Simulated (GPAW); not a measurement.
# 1T-GeI2 monolayer: work function by functional and basis, part 2 of 2

How far do functional and basis move the work function of 1T-GeI2 monolayer? Where a layer proves gapped, the work function hangs on where the smearing puts the Fermi level, and the band edges take its place.

GPAW 26.7.0; GPAW, PAW setups; layer in a repeated cell with vacuum, relaxation of atoms and in-plane cell (the session's first sound run).

So far, upper work function (eV): step 3 (plane waves, PBE) 4.85; step 4 (RPBE) 4.70; step 5 (GPAW, PAW setups) 5.43.

## 6. OptPBE vdW: xc = "optPBE-vdW"

Level of this step: GPAW, PAW setups; slab in vacuum (GPAW).

The same geometry under optPBE-vdW, to see how far the functional moves the levels against the vacuum (the van der Waals functionals take revPBE setups).

File run.py:

```python
import json
import numpy as np
from ase import Atoms
from gpaw import GPAW, PW

slab = Atoms(
    ['I', 'Ge', 'I'],
    positions=[
        [2.14986, 1.24122, 8.00000],
        [-0.00000, -0.00000, 9.74427],
        [0.00000, 2.48245, 11.48852]],
    cell=[[4.29972, 0.0, 0.0], [-2.14986, 3.72367, 0.0], [0.0, 0.0, 19.4885]],
    pbc=[True, True, False])

slab.calc = GPAW(mode=PW(400), xc='optPBE-vdW', kpts={'size': (9, 9, 1), 'gamma': True},
                 occupations={'name': 'fermi-dirac', 'width': 0.05}, nbands='200%',
                 convergence={'density': 1e-05}, maxiter=200,
                 poissonsolver={'dipolelayer': 'xy'},
                 symmetry={'tolerance': 1e-3}, txt='slab.txt')
result = {}
energy = slab.get_potential_energy()
fermi = slab.calc.get_fermi_level()
v = slab.calc.get_electrostatic_potential().mean((0, 1)) - fermi
n = slab.calc.get_pseudo_density().mean((0, 1))
L = slab.cell[2, 2]
z = np.arange(len(v)) * L / len(v)
low, high = slab.positions[:, 2].min(), slab.positions[:, 2].max()
below, above = np.interp([low - 5.8, high + 5.8], z, v)
slopes = [np.interp(x, z, np.gradient(v, z)) for x in (low - 5.8, high + 5.8)]
eps = np.array([[slab.calc.get_eigenvalues(k, s) for k in range(len(slab.calc.get_ibz_k_points()))]
                for s in range(slab.calc.get_number_of_spins())]) - fermi
top, bottom = eps[eps < 0].max(), eps[eps > 0].min()
dipole = slab.get_dipole_moment()[2]
print(f'energy {energy:.4f} eV, Fermi level {fermi:.4f} eV, dipole {dipole:.5f} e A')
print(f'potential 5.8 A off the faces, from the Fermi level: lower {below:.4f} eV, upper {above:.4f} eV')
print(f'slope of the potential there: lower {slopes[0]:.5f}, upper {slopes[1]:.5f} eV/A')
print(f'nearest levels on the mesh: {top:.4f} and {bottom:.4f} eV')
print('magnetic moment', round(slab.get_magnetic_moment(), 3))
result.update(energy=energy, fermi=fermi, dipole=dipole, below=below, above=above, slopes=slopes, edges=[top, bottom],
              z=z.tolist(), v=v.tolist(), n=n.tolist(), positions=slab.positions.tolist(),
              forces=slab.get_forces(apply_constraint=False).tolist(), moments=slab.get_magnetic_moments().tolist())
json.dump(result, open('result.json', 'w'))
```

Run with:

```console
$ OMP_NUM_THREADS=1 OPENBLAS_NUM_THREADS=1 python run.py
```

Log:

```text
energy -49.9726 eV, Fermi level -1.8281 eV, dipole 0.00110 e A
potential 5.8 A off the faces, from the Fermi level: lower 4.9664 eV, upper 4.9627 eV
slope of the potential there: lower -0.00011, upper 0.00011 eV/A
nearest levels on the mesh: -1.2269 and 0.9419 eV
magnetic moment 0.0
```

It took 21 s on 1 thread of INTEL XEON PLATINUM 8581C at 2.10GHz (Emerald Rapids), shared host; peak memory 0.39 GiB.

Numbers from this step:

```yaml
levels_nearest_the_fermi_level_on_the_mesh: -1.227, 0.9419 eV from the Fermi level
upper_work_function: 4.963 eV
lower_work_function: 4.966 eV
upper_ionisation_energy: 6.190 eV
```

Table of electrostatic potential energy of an electron (without an applied field's), less the Fermi level, planar mean by z:

```csv
z (Å),"electrostatic potential energy of an electron (without an applied field's), less the Fermi level, planar mean (eV)"
0.0,4.96
0.5,4.97
1.0,4.97
1.5,4.97
2.0,4.97
2.5,4.97
3.0,4.97
3.5,4.97
4.0,4.97
4.5,4.96
5.0,4.96
5.5,4.93
6.0,4.81
6.5,4.33
7.0,2.30
7.5,-4.80
8.0,-13.4
8.5,-6.03
9.0,-1.83
9.5,-6.91
10.0,-6.75
10.5,-1.79
11.0,-6.24
11.5,-13.4
12.0,-4.55
12.5,2.38
13.0,4.34
13.5,4.81
14.0,4.93
14.5,4.95
15.0,4.96
15.5,4.96
16.0,4.96
16.5,4.96
17.0,4.96
17.5,4.96
18.0,4.96
18.5,4.96
19.0,4.96
```

The highest filled level lies 1.23 eV under the Fermi level, so the ionisation energy from the upper face is 4.963 + 1.23 = 6.190 eV, against 5.973 eV in the base run.

## 7. Self-consistent run: xc = "LDA"

The same geometry under LDA, to see how far the functional moves the levels against the vacuum.

Changes to run.py since step 6:

```diff
@@ -14,3 +14,3 @@
 
-slab.calc = GPAW(mode=PW(400), xc='optPBE-vdW', kpts={'size': (9, 9, 1), 'gamma': True},
+slab.calc = GPAW(mode=PW(400), xc='LDA', kpts={'size': (9, 9, 1), 'gamma': True},
                  occupations={'name': 'fermi-dirac', 'width': 0.05}, nbands='200%',
```

Log:

```text
energy -9.9631 eV, Fermi level -2.0962 eV, dipole 0.00111 e A
potential 5.8 A off the faces, from the Fermi level: lower 5.1630 eV, upper 5.1593 eV
slope of the potential there: lower -0.00011, upper 0.00011 eV/A
nearest levels on the mesh: -1.0633 and 0.9435 eV
magnetic moment 0.0
```

Run time: 10 s. Hardware: 1 thread; peak memory 0.2 GiB.

This step gave:

```
dipole along the normal                    : 0.001115 e·Å
levels nearest the Fermi level on the mesh : -1.063, 0.9435 eV from the Fermi level
upper work function                        : 5.159 eV
lower work function                        : 5.163 eV
upper ionisation energy                    : 6.223 eV
```

Table of electrostatic potential energy of an electron (without an applied field's), less the Fermi level, planar mean by z:

| z (Å) | electrostatic potential energy of an electron (without an applied field's), less the Fermi level, planar mean (eV) |
| --- | --- |
| 0 | 5.16 |
| 1 | 5.16 |
| 2 | 5.16 |
| 3 | 5.16 |
| 4 | 5.16 |
| 5 | 5.16 |
| 6 | 5.03 |
| 7 | 2.59 |
| 8 | -13.0 |
| 9 | -1.34 |
| 10 | -6.24 |
| 11 | -5.80 |
| 12 | -4.19 |
| 13 | 4.59 |
| 14 | 5.13 |
| 15 | 5.16 |
| 16 | 5.16 |
| 17 | 5.16 |
| 18 | 5.16 |
| 19 | 5.16 |

The highest filled level lies 1.06 eV under the Fermi level, so the ionisation energy from the upper face is 5.159 + 1.06 = 6.223 eV, against 5.973 eV in the base run.

## 8. Self-consistent run: xc = "revPBE"

The same geometry under revPBE, to see how far the functional moves the levels against the vacuum.

Changes to run.py since step 7:

```diff
@@ -14,3 +14,3 @@
 
-slab.calc = GPAW(mode=PW(400), xc='LDA', kpts={'size': (9, 9, 1), 'gamma': True},
+slab.calc = GPAW(mode=PW(400), xc='revPBE', kpts={'size': (9, 9, 1), 'gamma': True},
                  occupations={'name': 'fermi-dirac', 'width': 0.05}, nbands='200%',
```

Log:

```text
energy -7.8369 eV, Fermi level -1.6288 eV, dipole 0.00110 e A
potential 5.8 A off the faces, from the Fermi level: lower 4.7088 eV, upper 4.7051 eV
slope of the potential there: lower -0.00011, upper 0.00011 eV/A
nearest levels on the mesh: -1.1765 and 0.9853 eV
magnetic moment 0.0
```

Wall time 10 s (1 thread); peak memory 0.21 GiB.

This step gave:

* dipole along the normal: 0.001100 e·Å
* levels nearest the Fermi level on the mesh: -1.176, 0.9853 eV from the Fermi level
* upper work function: 4.705 eV
* lower work function: 4.709 eV
* upper ionisation energy: 5.882 eV

The highest filled level lies 1.18 eV under the Fermi level, so the ionisation energy from the upper face is 4.705 + 1.18 = 5.882 eV, against 5.973 eV in the base run.

## 9. Real-space grid: mode = "fd"

A real-space grid is a second complete basis, so it checks the plane-wave result.

Changes to run.py since step 8:

```diff
@@ -3,3 +3,3 @@
 from ase import Atoms
-from gpaw import GPAW, PW
+from gpaw import GPAW
 
@@ -14,3 +14,3 @@
 
-slab.calc = GPAW(mode=PW(400), xc='revPBE', kpts={'size': (9, 9, 1), 'gamma': True},
+slab.calc = GPAW(mode='fd', h=0.18, xc='PBE', kpts={'size': (9, 9, 1), 'gamma': True},
                  occupations={'name': 'fermi-dirac', 'width': 0.05}, nbands='200%',
```

Log:

```text
energy -8.5403 eV, Fermi level -4.8155 eV, dipole 0.00033 e A
potential 5.8 A off the faces, from the Fermi level: lower 4.8173 eV, upper 4.8136 eV
slope of the potential there: lower -0.00001, upper 0.00001 eV/A
nearest levels on the mesh: -1.1583 and 0.9512 eV
magnetic moment 0.0
```

Wall time 47 s (1 thread); peak memory 0.43 GiB.

This step gave:

```yaml
dipole_along_the_normal: 3.28e-4 e·Å
levels_nearest_the_fermi_level_on_the_mesh: -1.158, 0.9512 eV from the Fermi level
upper_work_function: 4.814 eV
lower_work_function: 4.817 eV
upper_ionisation_energy: 5.972 eV
```

The highest filled level lies 1.16 eV under the Fermi level, so the ionisation energy from the upper face is 4.814 + 1.16 = 5.972 eV, against 5.973 eV in the base run.

## 10. Atomic orbitals: mode = "lcao"

Atom-centred orbitals end a few angstrom from the surface, which tests how much the density's tail matters.

Changes to run.py since step 9:

```diff
@@ -14,4 +14,4 @@
 
-slab.calc = GPAW(mode='fd', h=0.18, xc='PBE', kpts={'size': (9, 9, 1), 'gamma': True},
-                 occupations={'name': 'fermi-dirac', 'width': 0.05}, nbands='200%',
+slab.calc = GPAW(mode='lcao', basis='dzp', h=0.18, xc='PBE', kpts={'size': (9, 9, 1), 'gamma': True},
+                 occupations={'name': 'fermi-dirac', 'width': 0.05}, nbands='120%',
                  convergence={'density': 1e-05}, maxiter=200,
```

Log:

```text
energy -7.8954 eV, Fermi level -4.5311 eV, dipole 0.00033 e A
potential 5.8 A off the faces, from the Fermi level: lower 4.5329 eV, upper 4.5292 eV
slope of the potential there: lower -0.00000, upper -0.00000 eV/A
nearest levels on the mesh: -1.2120 and 0.9437 eV
magnetic moment 0.0
```

The job ended after 14 s (1 thread; peak memory 0.26 GiB).

Numbers from this step:

```
levels nearest the Fermi level on the mesh : -1.212, 0.9437 eV from the Fermi level
upper work function                        : 4.529 eV
lower work function                        : 4.533 eV
upper ionisation energy                    : 5.741 eV
```

The highest filled level lies 1.21 eV under the Fermi level, so the ionisation energy from the upper face is 4.529 + 1.21 = 5.741 eV, against 5.973 eV in the base run.

## 11. All levels side by side

Times are for 1 thread of INTEL XEON PLATINUM 8581C at 2.10GHz (Emerald Rapids), shared host. The runs compared:

```
no.         run  upper ionisation energy (eV)  time  memory (GiB)
  1          pw                         5.973  12 s          0.21
  2        RPBE                         5.882  12 s          0.21
  3     vdW DF2                         6.362  22 s          0.39
  4  optPBE vdW                         6.190  21 s          0.39
  5         LDA                         6.223  10 s           0.2
  6      revPBE                         5.882  10 s          0.21
  7          fd                         5.972  47 s          0.43
  8        lcao                         5.741  14 s          0.26
```

## 12. Side by side

Results and costs are gathered.

This step: comparison of work functions, dipole and cost (GPAW 26.7.0).

Ladder, by row:

```csv
step,code,"work function, upper (eV)","work function, lower (eV)",dipole (e Å),wall time (s),peak memory (GiB),threads
pw,GPAW,4.849,4.853,0.001103,11.84,0.21,1
RPBE,GPAW,4.704,4.708,0.001099,11.75,0.21,1
vdW-DF2,GPAW,5.425,5.429,0.0011,21.71,0.39,1
optPBE-vdW,GPAW,4.963,4.966,0.0011,20.75,0.39,1
LDA,GPAW,5.159,5.163,0.001115,10.27,0.2,1
revPBE,GPAW,4.705,4.709,0.0011,10.09,0.21,1
fd,GPAW,4.814,4.817,3.28e-4,46.57,0.43,1
lcao,GPAW,4.529,4.533,3.28e-4,14.24,0.26,1
```

## 13. A changed run

One more run, with changed settings.

This step: GPAW, PAW setups; slab in vacuum (GPAW 26.7.0).

Changes to run.py since step 10:

```diff
@@ -3,3 +3,3 @@
 from ase import Atoms
-from gpaw import GPAW
+from gpaw import GPAW, PW
 
@@ -14,5 +14,5 @@
 
-slab.calc = GPAW(mode='lcao', basis='dzp', h=0.18, xc='PBE', kpts={'size': (9, 9, 1), 'gamma': True},
-                 occupations={'name': 'fermi-dirac', 'width': 0.05}, nbands='120%',
-                 convergence={'density': 1e-05}, maxiter=200,
+slab.calc = GPAW(mode=PW(400), xc='PBE', kpts={'size': (9, 9, 1), 'gamma': True},
+                 occupations={'name': 'fermi-dirac', 'width': 0.05}, nbands='200%',
+                 convergence={'density': 1e-05}, maxiter=6,
                  poissonsolver={'dipolelayer': 'xy'},
```

Log:

```text
gpaw.KohnShamConvergenceError
```

The job ended after 8.4 s (1 thread; peak memory 0.21 GiB).

No converged result was reached; the numbers in the log don't describe the system.

The fault put into the input: too few SCF iterations (maxiter = 6).

## 14. What came out

| Property | Result |
| --- | --- |
| work function, both faces (Fermi level placed in the gap by the smearing) | 4.85 eV |
| ionisation energy from the upper face (highest filled level on the mesh) | 5.97 eV |
| electron affinity from the upper face (lowest empty Kohn-Sham level on the mesh) | 3.86 eV |
| dipole along the normal | 0.0011 e Å, near the numerical noise |

In words: With plane waves and PBE the ionisation energy from the upper face is 5.97 eV and the Kohn-Sham electron affinity 3.86 eV. The levels nearest the Fermi level on the mesh lie 2.11 eV apart, so the slab is gapped there: the smearing puts the Fermi level inside the gap, and from either face the ionisation energy is the work function plus 1.1 eV. Both are Kohn-Sham levels on the mesh, and semilocal gaps are too small, so the affinity tends to come out too large and the ionisation energy too small. Work functions of a gapped slab move with the place of the Fermi level in the gap; over the runs without a planted fault the highest filled level on the mesh lies 5.74 (lcao) to 6.36 eV (vdW-DF2) under the upper vacuum level. With elements this heavy, spin-orbit coupling can move band edges by tenths of an eV. The small printed dipole stands for a step of -12 meV from the lower to the upper face, and the probes find -3.7 meV; values this small are near the numerical noise of both. The layer's cell and atoms come from the relaxation; spin-orbit coupling and temperature are left out.

[Logs are printed without paths, hosts, clocks, repeated set-up lines and the standing remarks that a program may print on its own settings, such as how far it seeks lower states.]

[Hosts, paths, dates, database ids (printed as entryN), source tags and the programs' standing remarks are cut or masked in the printed files.]
